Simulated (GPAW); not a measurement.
# Os chain with two Cl atoms in line: current against bias, fitted and tested on a withheld row

System: Os chain with two Cl atoms in line, 14 Os and 2 Cl in the cell. Cell as run: a = 9.000, b = 9.000, c = 35.627 Å, angles 90.0, 90.0, 90.0°, 16 atoms. From the study “Ballistic transport through an Os chain with two Cl atoms in line, cheap and dear”.

Method: GPAW LCAO, PAW setups; Landauer transmission from Green's functions with principal layers (ASE), zero bias; GPAW LCAO, PAW setups; Landauer transmission from Green's functions with principal layers (ASE), zero bias (GPAW 26.7.0). Settings shared by all rows: DZP basis, PBE, grid spacing 0.2 Å, smearing width 0.1 eV, energies (-2, 2, 0.05) eV, broadening 0.0001 eV, 1×1×2 SCF mesh, 10 k-points along the leads, period 11.4 Å, temperature 77 K. This run has no spin polarisation, although Os can carry a moment. The geometry was built from estimated bond lengths and not relaxed, so the numbers describe this model structure. The run had no spin polarisation, so a magnetic state, which chains and small molecules with open shells often have, wasn't tested. Spin-orbit coupling is left out, which matters for the heavy atoms here. The currents use the zero-bias T(E) throughout, which holds only while the bias is small against the distance to the nearest feature.

Current through one cell, from the zero-bias transmission. not self-consistent under bias; the bias window is split evenly.

Results; the value marked ? is withheld:

| bias (V) | current (μA) |
| --- | --- |
| 0.1 | 13.4 |
| 0.2 | 26.7 |
| 0.5 | 66.5 |
| 1 | 131.3 |
| 1.5 | ? |
| 2 | 253.3 |

What current should the row at bias = 1.5 V hold? Fit a suitable law to the other rows.

**Law.** With a transmission fixed at zero bias and a window split evenly, the current is odd in the bias: the first term is the conductance and the next ones follow the change of the transmission across the window. In symbols, I = c1 V + c3 V³ + c5 V⁵, with current in μA.

**Fit.** Least squares on 5 rows gives c1 = 133.635, c3 = -2.5334 and c5 = 0.19676.

| bias (V) | computed | fit | computed − fit |
| --- | --- | --- | --- |
| 0.1 | 13.4 | 13.36 | 0.04 |
| 0.2 | 26.7 | 26.71 | -0.01 |
| 0.5 | 66.5 | 66.51 | -0.01 |
| 1 | 131.3 | 131.30 | 0.00 |
| 2 | 253.3 | 253.30 | 0.00 |

In this fit the linear term is a conductance of 1.72 G₀ (G₀ = 77.48 μS).

**Prediction.** At bias = 1.5 V the law predicts 193.40 μA. The computed value is 193.6 μA, 0.20 above the prediction (0.1 % of it). The row lies between fitted rows, so this is an interpolation. The miss is 11 times the rms residual of the fit, 0.02.

The run (GPAW, transmission, PBE, LCAO, Os7Cl, 16 atoms, k-mesh 1×1×2, basis dzp, transverse mesh 1×1) took 2.5 min on 1 thread of Arm Neoverse V2, shared host.

[Hosts, paths, dates, database ids (printed as entryN), source tags and the programs' standing remarks are cut or masked in the printed files.]
